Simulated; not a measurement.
## linear Lu chain: period, moment and channels by functional

How many channels does the linear Lu chain carry, and how sure is the answer?

Program: an electronic-structure code. Level of theory: DFT PBE, plane waves, PAW; relaxation of a chain's period, in the first sound run; inputs show where later runs differ. Results are calculated unless marked as measured.

**1. The starting structure**

The cell holds 1 atom: 1 Lu. Cell: a = 7.500 Å, b = 7.500 Å, c = 3.478 Å, α = 90.0°, β = 90.0°, γ = 90.0°. Vacuum lies along a and b. The structure's axis is c.

Structure file:

```cif
data_structure
_symmetry_space_group_name_H-M 'P 1'
_symmetry_Int_Tables_number 1
_cell_length_a 7.5000
_cell_length_b 7.5000
_cell_length_c 3.4782
_cell_angle_alpha 90.000
_cell_angle_beta 90.000
_cell_angle_gamma 90.000
_cell_volume 195.65
loop_
_atom_site_label
_atom_site_type_symbol
_atom_site_fract_x
_atom_site_fract_y
_atom_site_fract_z
_atom_site_occupancy
Lu1 Lu 0.50000 0.50000 0.00000 1
```

**2. Relaxation of atoms and period, level PBE, cutoff 420 eV**

Band widths follow the bond lengths, so the chain is relaxed first. The atoms and the third cell vector are free; the box across stays fixed as vacuum. Moments are seeded so that a magnetic state can form if it lies lower. A Fermi-Dirac smearing is set since the result may be a metal. The pressure printed is a third of the stress's trace over the whole box, vacuum included; only the stress along the axis is relaxed.

Contents of input.yaml:

```yaml
crystal:
  lattice:
    - [7.5, 0.0, 0.0]
    - [0.0, 7.5, 0.0]
    - [0.0, 0.0, 3.4782]
  atoms:
    - { symbol: Lu, position: [0.5, 0.5, 0.0], spin: 0.5 }
magnetization:
  spin_polarized: true
kpoints:
  mp_grid: { grid: [1, 1, 24] }
scf:
  occupations: { method: fermi_dirac, width: 0.05 }
hamiltonian:
  xc: pbe
relax:
  cell: { fix: [a, b, alpha, beta, gamma] }
  max_steps: 60
```

Run with:

```
$ dft run input.yaml --threads 4 --pin off --max-ram 8192MiB --backend cpu --events-out ev --progress --plain --runs-dir out
```

Numbers of over 12 decimals in the logs are rounded to 6 here.

Output:

```text
Engine: dft, aarch64-unknown-linux-gnu
Pseudopotentials: kind: paw
Pseudopotential: Lu, paw, valence charge 25, recommended cutoff 420 eV (normal), Lu.paw
Functional definition: PBE
  parameter kappa = 0.804
  parameter beta = 0.066725
  exchange = pbe_x(kappa = kappa, mu = beta*pi^2/3)
  correlation = pbe_c(beta = beta)
Crystal: 1 atoms, lattice volume = 195.649 Å³
Basis set: ecut = 420 eV, 3827 PW (Γ), exchange–correlation on 108×108×48 points (8 copies of the dense FFT grid, shifted against one another)
Bands: 17, of which v1, the nominal top of the filled ones, is band 13 counted from 1 (12 counted from 0)
Symmetry: 16 space group operations
Space group: P4/mmm (ITA 123), of the structure as read, at distance tolerance 5.8e-5 Å
Magnetic group: BNS 123.339 (UNI 999), of the structure as read, at distance tolerance 5.8e-5 Å
k-points: 13 of 24
Non-local potential: Lu, projectors of the file, l = 0: 3, l = 1: 2, l = 2: 2, l = 3: 3
PAW form: soft (Blöchl's): semilocal exchange-correlation on the pseudo side does not see the compensation charge
PAW one-centre angular grid: Lu, 590 points (default); XC on 64 Gauss nodes
Initial density: superposition of atomic densities (neutral atoms: chi_scale 0, normalization atom)
Starting moments: Σ|m| = 0.5 μB on 1 of 1 site
Initial wavefunctions: pseudopotential atomic-orbital guess
Functional: x = pbe(κ = 0.804, μ = 0.219515), c = pbe(β = 0.066725)
iter 1 solved again at ethr=1.66e-3 eV; its pass at ethr=3.10e-3 eV (dr2=4.16e-1 eV) is discarded
SCF iter   1: F=—  HF=-14729.364849 eV  |F-HF|=—  |Δ(HF+E_count)|=         —  Δρ=6.53e-3 (↑6.53e-3 ↓4.39e-3)  dr2=4.23e-1  dr2_m=9.91e-3  M=0.646 μB ∫|m|=0.646 μB  β_m=0.30  ethr=1.66e-3  ⟨swp⟩=1.0  Hψ=2749  notcnv=0
Mixer restart at iter 1: flushing history
preconditioner: auto → LDOS  [metal: Δε(μ)=0.016 eV  Ē_g=6.747 eV  σ=0.050 eV  W_gap=0.08  n_scr=22 (ndim 8)  ℏωp=10.9 eV  f_vac=0.621  D(μ)=5.10/eV (n_scr^D=38)]
spin=Collinear: LDOS preconditioning applied to the charge; magnetization (m = ρ↑ − ρ↓) channel mixes plain (no charge-response kernel on spin).
SCF iter   2: F=—  HF=-14729.327951 eV  |F-HF|=—  |Δ(HF+E_count)|=   3.69e-2  Δρ=5.00e-3 (↑5.00e-3 ↓2.98e-3)  dr2=2.33e-1  dr2_m=7.32e-3  M=0.716 μB ∫|m|=0.716 μB  β_m=0.63  ethr=1.66e-3  ⟨swp⟩=1.8  Hψ=472  notcnv=0
SCF iter   3: F=—  HF=-14729.316336 eV  |F-HF|=—  |Δ(HF+E_count)|=         —  Δρ=2.80e-3 (↑2.80e-3 ↓2.32e-3)  dr2=2.98e-2  dr2_m=5.07e-3  M=1.016 μB ∫|m|=1.016 μB  β_m=0.63  ethr=9.34e-4  ⟨swp⟩=3.2  Hψ=893  notcnv=0
Mixer restart at iter 3: flushing history
SCF iter   4: F=—  HF=-14729.354862 eV  |F-HF|=—  |Δ(HF+E_count)|=   3.85e-2  Δρ=1.97e-3 (↑1.97e-3 ↓1.46e-3)  dr2=1.81e-2  dr2_m=1.10e-3  M=1.027 μB ∫|m|=1.027 μB  β_m=0.52  ethr=1.19e-4  ⟨swp⟩=2.4  Hψ=1105  notcnv=0
SCF iter   5: F=—  HF=-14729.346129 eV  |F-HF|=—  |Δ(HF+E_count)|=   8.73e-3  Δρ=1.35e-3 (↑1.35e-3 ↓9.46e-4)  dr2=9.41e-3  dr2_m=8.34e-4  M=1.029 μB ∫|m|=1.029 μB  β_m=0.75  ethr=7.24e-5  ⟨swp⟩=2.1  Hψ=1050  notcnv=0
SCF iter   6: F=—  HF=-14729.356651 eV  |F-HF|=—  |Δ(HF+E_count)|=   1.05e-2  Δρ=2.35e-4 (↑2.35e-4 ↓2.31e-4)  dr2=1.81e-4  dr2_m=5.56e-5  M=1.022 μB ∫|m|=1.022 μB  β_m=0.86  ethr=3.77e-5  ⟨swp⟩=2.5  Hψ=846  notcnv=0
SCF iter   7: F=—  HF=-14729.357193 eV  |F-HF|=—  |Δ(HF+E_count)|=   5.42e-4  Δρ=1.11e-4 (↑1.11e-4 ↓7.56e-5)  dr2=5.65e-5  dr2_m=9.22e-6  M=1.017 μB ∫|m|=1.017 μB  β_m=0.93  ethr=7.22e-7  ⟨swp⟩=2.0  Hψ=808  notcnv=0
SCF iter   8: F=—  HF=-14729.357261 eV  |F-HF|=—  |Δ(HF+E_count)|=   6.79e-5  Δρ=4.88e-5 (↑4.88e-5 ↓1.94e-5)  dr2=7.01e-6  dr2_m=1.01e-6  M=1.015 μB ∫|m|=1.015 μB  β_m=0.97  ethr=2.26e-7  ⟨swp⟩=2.1  Hψ=711  notcnv=0
SCF iter   9: F=—  HF=-14729.357268 eV  |F-HF|=—  |Δ(HF+E_count)|=   7.19e-6  Δρ=1.26e-5 (↑1.26e-5 ↓1.07e-5)  dr2=8.58e-7  dr2_m=1.99e-8  M=1.014 μB ∫|m|=1.015 μB  β_m=0.98  ethr=2.81e-8  ⟨swp⟩=2.0  Hψ=784  notcnv=0
SCF iter  10: F=—  HF=-14729.357269 eV  |F-HF|=—  |Δ(HF+E_count)|=   1.16e-6  Δρ=2.59e-6 (↑2.37e-6 ↓2.59e-6)  dr2=3.64e-8  dr2_m=3.58e-9  M=1.015 μB ∫|m|=1.015 μB  β_m=0.99  ethr=3.43e-9  ⟨swp⟩=2.0  Hψ=596  notcnv=0
SCF iter  11: F=—  HF=-14729.357270 eV  |F-HF|=—  |Δ(HF+E_count)|=   7.47e-8  Δρ=7.75e-7 (↑7.75e-7 ↓6.08e-7)  dr2=1.85e-9  dr2_m=4.47e-10  M=1.015 μB ∫|m|=1.015 μB  β_m=1.00  ethr=1.46e-10  ⟨swp⟩=2.2  Hψ=736  notcnv=0
SCF iter  12: F=-14729.357270 eV  HF=-14729.357270 eV  |F-HF|=1.33e-10  |Δ(HF+E_count)|=   5.42e-9  Δρ=1.01e-7 (↑1.01e-7 ↓9.52e-8)  dr2=2.26e-11  dr2_m=1.01e-11  M=1.015 μB ∫|m|=1.015 μB  ethr=7.40e-12  ⟨swp⟩=2.2  Hψ=1536  notcnv=0
SCF 1 converged in 12 iterations: F = -14729.357270 eV  dr2 = 2.26e-11
  greatest PAW one-centre occupation: 0.998 electrons in one spin orbital (limit 2), on the Lu atom at site 0 (counted from 0), in its partial waves of l = 0
relax step   1: F+E_penalty+E_count = -14729.35726951 eV  Δ(F+E_penalty+E_count) = +0.000e0 eV  max|allowed force component| = 0.000e0 eV/Å  Δτ_max = 0.0000 Å  P = -0.463 GPa  Ω = 195.649 Å³  fix = [a, b, alpha, beta, gamma]  reactions: a -0.388, b -0.388 GPa  (12 SCF iters, dr2 threshold 1.00e-7 eV, accepted)
Crystal: 1 atoms, lattice volume = 193.744 Å³
Basis set: ecut = 420 eV, 3795 PW (Γ), exchange–correlation on 108×108×48 points (8 copies of the dense FFT grid, shifted against one another)
Initial density: handed on by an earlier stage of this run
Starting moments: Σ|m| = 0.5 μB on 1 of 1 site; this step starts from the density that it was given
Initial wavefunctions: those handed on with the density
iter 1 solved again at ethr=2.51e-6 eV; its pass at ethr=3.10e-3 eV (dr2=6.27e-4 eV) is discarded
SCF iter   1: F=—  HF=-14729.363750 eV  |F-HF|=—  |Δ(HF+E_count)|=         —  Δρ=2.84e-4 (↑2.84e-4 ↓1.86e-4)  dr2=6.63e-4  dr2_m=4.49e-5  M=1.037 μB ∫|m|=1.037 μB  β_m=0.65  ethr=2.51e-6  ⟨swp⟩=3.4  Hψ=3036  notcnv=0
preconditioner: auto → LDOS  [metal: Δε(μ)=0.037 eV  Ē_g=6.765 eV  σ=0.050 eV  W_gap=0.18  n_scr=12 (ndim 8)  ℏωp=11.0 eV  f_vac=0.627  D(μ)=2.22/eV (n_scr^D=8)]
spin=Collinear: LDOS preconditioning applied to the charge; magnetization (m = ρ↑ − ρ↓) channel mixes plain (no charge-response kernel on spin).
SCF iter   2: F=—  HF=-14729.364023 eV  |F-HF|=—  |Δ(HF+E_count)|=   2.72e-4  Δρ=1.66e-4 (↑1.66e-4 ↓1.15e-4)  dr2=1.58e-4  dr2_m=1.48e-5  M=1.044 μB ∫|m|=1.044 μB  β_m=0.65  ethr=2.51e-6  ⟨swp⟩=2.0  Hψ=485  notcnv=0
SCF iter   3: F=—  HF=-14729.364043 eV  |F-HF|=—  |Δ(HF+E_count)|=   2.02e-5  Δρ=6.77e-5 (↑6.77e-5 ↓6.62e-5)  dr2=2.75e-5  dr2_m=2.20e-6  M=1.050 μB ∫|m|=1.050 μB  β_m=0.82  ethr=6.32e-7  ⟨swp⟩=2.0  Hψ=597  notcnv=0
[...]
SCF iter   7: F=—  HF=-14729.391342 eV  |F-HF|=—  |Δ(HF+E_count)|=   9.84e-6  Δρ=1.24e-5 (↑8.94e-6 ↓1.24e-5)  dr2=3.39e-7  dr2_m=1.59e-7  M=1.271 μB ∫|m|=1.271 μB  β_m=0.91  ethr=1.03e-8  ⟨swp⟩=2.3  Hψ=752  notcnv=0
iter 8 did not close the SCF: its close was put off for a magnetic moment that had not settled (scf_convergence_deferred on its scf_iter line)
SCF iter   8: F=-14729.391343 eV  HF=-14729.391343 eV  |F-HF|=4.25e-8  |Δ(HF+E_count)|=   1.43e-6  Δρ=3.04e-6 (↑3.04e-6 ↓2.89e-6)  dr2=3.41e-8  dr2_m=1.29e-8  M=1.271 μB ∫|m|=1.271 μB  β_m=0.95  ethr=4.00e-10  ⟨swp⟩=4.7  Hψ=2517  notcnv=0
iter 9 did not close the SCF: its close was put off for a magnetic moment that had not settled (scf_convergence_deferred on its scf_iter line)
SCF iter   9: F=-14729.391343 eV  HF=-14729.391343 eV  |F-HF|=2.88e-9  |Δ(HF+E_count)|=   9.97e-8  Δρ=7.63e-7 (↑7.63e-7 ↓5.85e-7)  dr2=2.32e-9  dr2_m=6.34e-10  M=1.271 μB ∫|m|=1.271 μB  β_m=0.98  ethr=1.36e-10  ⟨swp⟩=4.3  Hψ=2103  notcnv=0
SCF iter  10: F=-14729.391343 eV  HF=-14729.391343 eV  |F-HF|=3.46e-11  |Δ(HF+E_count)|=   6.08e-9  Δρ=2.00e-7 (↑2.00e-7 ↓7.16e-8)  dr2=1.57e-10  dr2_m=1.77e-11  M=1.271 μB ∫|m|=1.271 μB  ethr=9.28e-12  ⟨swp⟩=3.1  Hψ=1850  notcnv=0
SCF 3 converged in 10 iterations: F = -14729.391343 eV  dr2 = 1.57e-10
relax step   3: F+E_penalty+E_count = -14729.39134316 eV  Δ(F+E_penalty+E_count) = -2.727e-2 eV  max|allowed force component| = 0.000e0 eV/Å  Δτ_max = 0.0000 Å  P = -0.323 GPa  Ω = 184.206 Å³  energy of the carried Pulay correction = +5.102e-4 eV  fix = [a, b, alpha, beta, gamma]  reactions: a -0.382, b -0.382 GPa  (10 SCF iters, dr2 threshold 1.00e-7 eV, accepted)
[...]
relax step   4: F+E_penalty+E_count = -14729.39238425 eV  Δ(F+E_penalty+E_count) = -1.041e-3 eV  max|allowed force component| = 0.000e0 eV/Å  Δτ_max = 0.0000 Å  P = -0.192 GPa  Ω = 178.223 Å³  energy of the carried Pulay correction = +7.906e-4 eV  fix = [a, b, alpha, beta, gamma]  reactions: a -0.371, b -0.371 GPa  (9 SCF iters, dr2 threshold 1.00e-7 eV, accepted)
[...]
relax step   5: F+E_penalty+E_count = -14729.39354988 eV  Δ(F+E_penalty+E_count) = -1.166e-3 eV  max|allowed force component| = 0.000e0 eV/Å  Δτ_max = 0.0000 Å  P = -0.254 GPa  Ω = 180.913 Å³  energy of the carried Pulay correction = +6.634e-4 eV  fix = [a, b, alpha, beta, gamma]  reactions: a -0.378, b -0.378 GPa  (7 SCF iters, dr2 threshold 7.01e-8 eV, accepted)
Initial wavefunctions: pseudopotential atomic-orbital guess (no wavefunctions were taken with the density)
iter 1 solved again at ethr=5.88e-7 eV; its pass at ethr=3.10e-3 eV (dr2=1.47e-4 eV) is discarded
SCF iter   1: F=—  HF=-14729.393108 eV  |F-HF|=—  |Δ(HF+E_count)|=         —  Δρ=1.81e-5 (↑1.45e-5 ↓1.81e-5)  dr2=2.72e-7  dr2_m=1.49e-8  M=1.345 μB ∫|m|=1.345 μB  β_m=0.65  ethr=5.88e-7  ⟨swp⟩=3.5  Hψ=3665  notcnv=0
eigensolver tolerance schedule: the retry pair's looser diagonalisation over-reported the residual by 539.93 of it (diagonalisation noise at 0.11 of the residual, at the tolerance the schedule requests for it); recorded, not acted on — ethr = c·dr2/N_el stays at c = 1.0e-1
preconditioner: auto → LDOS  [metal: Δε(μ)=0.083 eV  Ē_g=6.645 eV  σ=0.050 eV  W_gap=0.37  n_scr=12 (ndim 8)  ℏωp=11.4 eV  f_vac=0.630  D(μ)=1.90/eV (n_scr^D=8)]
spin=Collinear: LDOS preconditioning applied to the charge; magnetization (m = ρ↑ − ρ↓) channel mixes plain (no charge-response kernel on spin).
SCF iter   2: F=—  HF=-14729.393108 eV  |F-HF|=—  |Δ(HF+E_count)|=   6.34e-7  Δρ=1.12e-5 (↑1.12e-5 ↓1.04e-5)  dr2=4.49e-7  dr2_m=2.26e-9  M=1.345 μB ∫|m|=1.345 μB  β_m=0.30  ethr=1.09e-9  ⟨swp⟩=3.1  Hψ=1074  notcnv=0
SCF iter   3: F=—  HF=-14729.393108 eV  |F-HF|=—  |Δ(HF+E_count)|=   6.01e-7  Δρ=7.99e-6 (↑7.13e-6 ↓7.99e-6)  dr2=8.22e-8  dr2_m=2.67e-9  M=1.345 μB ∫|m|=1.345 μB  β_m=0.50  ethr=1.09e-9  ⟨swp⟩=2.4  Hψ=796  notcnv=0
SCF iter   4: F=—  HF=-14729.393108 eV  |F-HF|=—  |Δ(HF+E_count)|=   1.62e-7  Δρ=1.55e-6 (↑1.46e-6 ↓1.55e-6)  dr2=5.75e-9  dr2_m=1.92e-10  M=1.345 μB ∫|m|=1.345 μB  β_m=0.66  ethr=3.29e-10  ⟨swp⟩=2.0  Hψ=783  notcnv=0
SCF iter   5: F=—  HF=-14729.393108 eV  |F-HF|=—  |Δ(HF+E_count)|=   1.07e-8  Δρ=5.25e-7 (↑5.25e-7 ↓4.30e-7)  dr2=6.18e-10  dr2_m=2.72e-11  M=1.345 μB ∫|m|=1.345 μB  β_m=0.69  ethr=2.30e-11  ⟨swp⟩=2.0  Hψ=770  notcnv=0
SCF iter   6: F=—  HF=-14729.393108 eV  |F-HF|=—  |Δ(HF+E_count)|=  9.37e-10  Δρ=1.47e-7 (↑1.47e-7 ↓1.15e-7)  dr2=7.70e-11  dr2_m=7.18e-12  M=1.345 μB ∫|m|=1.345 μB  β_m=0.85  ethr=2.47e-12  ⟨swp⟩=2.0  Hψ=787  notcnv=0
SCF iter   7: F=-14729.393108 eV  HF=-14729.393108 eV  |F-HF|=2.91e-11  |Δ(HF+E_count)|=  9.09e-12  Δρ=2.76e-8 (↑2.76e-8 ↓2.34e-8)  dr2=5.34e-12  dr2_m=1.38e-13  M=1.345 μB ∫|m|=1.345 μB  ethr=1.00e-12  ⟨swp⟩=5.5  Hψ=2560  notcnv=0
SCF 6 converged in 7 iterations: F = -14729.393108 eV  dr2 = 5.34e-12
relax step   6: F+E_penalty+E_count = -14729.39310776 eV  Δ(F+E_penalty+E_count) = +4.421e-4 eV  max|allowed force component| = 0.000e0 eV/Å  Δτ_max = 0.0000 Å  P = -0.257 GPa  Ω = 180.913 Å³  fix = [a, b, alpha, beta, gamma]  reactions: a -0.380, b -0.380 GPa  stress off target by 1.13e-2 GPa on what of the cell is left free  SCF on the basis re-selected at this cell (its energy is not comparable with the rows above)  (7 SCF iters)
basis re-selected at this cell: Δ(F+E_penalty+E_count) = +4.421e-4 eV, ΔP = -0.003 GPa vs the last step (what re-selecting the basis moved, of the pressure what is left beyond the Pulay correction that the steps carried, after the strain that the cell walked since its last selection, with what the two solves' SCF thresholds leave and, on support functions, any second-order correction that the steps lacked; it is no measure of the basis error at this ecutwfc). This SCF's stress stands 1.13e-2 GPa from its target on what of the cell is left free (relax.cell.stress_tol is 5.00e-2 GPa) and its largest allowed force component is 0.00e0 eV/Å (relax.f_tol is 1.00e-2 eV/Å): [rest of the remark cut]
SCF converged after 7 iterations
Magnetization: 1.3449 μB (13.1724 up, 11.8276 down)
Absolute magnetization: 1.3572 μB (∫|ρ↑−ρ↓|, with the PAW one-centre terms)
Spin contamination: 0.0105 ħ² per cell (⟨S²⟩ above its minimum at these occupations)
Per-site moments (μB) at R_I (Å): [(0.650718, 1.326693)]
Free energy (F): -14729.393108 eV
Harris-Foulkes:  -14729.393108 eV  (|F-HF|=2.91e-11)
Internal energy: -14729.377299 eV  (E = F + TS)
E sigma→0 (E₀):  -14729.385203 eV
Entropy (-TS):   -0.015809 eV (-15.809 meV/atom)
Fermi energy:    0.105588 eV
--- Per-component energies (eV) ---
  E_band       = -379.190448
  E_kinetic    = 412.368103
  E_local      = -11550.321989  (includes V_loc(G=0)·N_el)
  E_nonlocal   = 579.903198
  E_hartree    = 5040.075426
  E_xc         = -213.842553
  E_vxc        = -252.458950  (∫ρ·V_xc dr)
  E_paw        = -7375.225947  (= ΣΔE_a)
  E_vpaw       = 351.168361  (= ΣTr[D̂ρ^β])
  E_aug_tail   = 0.000035  (compensation charges beyond the density's cutoff)
  E_ewald      = -1622.333571
  E_smearing   = -0.015809  (= −TS)
  E_closure    = -0.000000  (closes the sum)
  Σ components = -14729.393108   (vs F -14729.393108, Δ=0.00e0)
--- Forces (eV/Å), atoms counted from 1 ---
  atom   1  Lu     0.00000000     0.00000000     0.00000000
  max |Σ_I F_I| component: 1.77e-28 eV/Å
--- Stress (GPa, compression-positive) ---
       -0.379576       0.000000       0.000000
        0.000000      -0.379576       0.000000
        0.000000       0.000000      -0.011251
  P = ⅓ Tr σ = -0.2568 GPa (-2.568 kbar)
--- Relaxed structure (5 steps of the walk, 5 accepted, 1 SCFs on fresh bases) ---
  F+E_penalty+E_count = -14729.39310776 eV   max|allowed force component| = 0.000e0 eV/Å   (the final SCF, on the basis selected at the relaxed cell)
  cell:  # Å, volume = 180.9127 Å³
    - [7.5, 0.0, 0.0]
    - [0.0, 7.5, 0.0]
    - [0.0, 0.0, 3.216226]
  atoms:
    - { symbol: Lu, position: [0.5, 0.5, 0.0] }
```

Elapsed: 17 s, on 4 threads of Arm Neoverse V2, shared host; peak memory 0.46 GiB; 47 s of CPU time.

Relaxation path:

| step | energy less that of the first step (eV) | largest force component (eV/Å) | pressure (GPa) | volume (Å³) |
| --- | --- | --- | --- | --- |
| 1 | 0.0000 | 0.0000 | -0.46 | 195.65 |
| 2 | -0.0068 | 0.0000 | -0.44 | 193.74 |
| 3 | -0.0341 | 0.0000 | -0.32 | 184.21 |
| 4 | -0.0351 | 0.0000 | -0.19 | 178.22 |
| 5 | -0.0363 | 0.0000 | -0.25 | 180.91 |
| 6* | -0.0358 | 0.0000 | -0.26 | 180.91 |

Relaxation steps marked * repeat the geometry before them on a plane-wave basis chosen anew for their cell, so energy and pressure can jump there.

| cell as run | before | after | change |
| --- | --- | --- | --- |
| c (Å) | 3.478 | 3.216 | -7.5 % |

Final coordinates:

```xyz
1
Lattice="7.5000 0.0000 0.0000 0.0000 7.5000 0.0000 0.0000 0.0000 3.2162" Properties=species:S:1:pos:R:3
Lu    3.7500    3.7500    0.0000
```

Numbers from this step:

```yaml
energy_at_zero_smearing: -14729.3852 eV
total_moment: 1.345 μB
absolute_moment: 1.357 μB
cell_length_along_the_wire: 3.216 Å
```

Site moment by atom:

| atom | site moment (μB) |
| --- | --- |
| Lu1 | 0.651 |

The cell's length comes to 3.216 Å with an absolute moment of 1.36 μB a cell.

[end of part 1 of 4]

[Logs are printed without paths, hosts, clocks, repeated set-up lines and the standing remarks that a program may print on its own settings, such as how far it seeks lower states.]

[Hosts, paths, dates, database ids (printed as entryN), source tags and the programs' standing remarks are cut or masked in the printed files.]
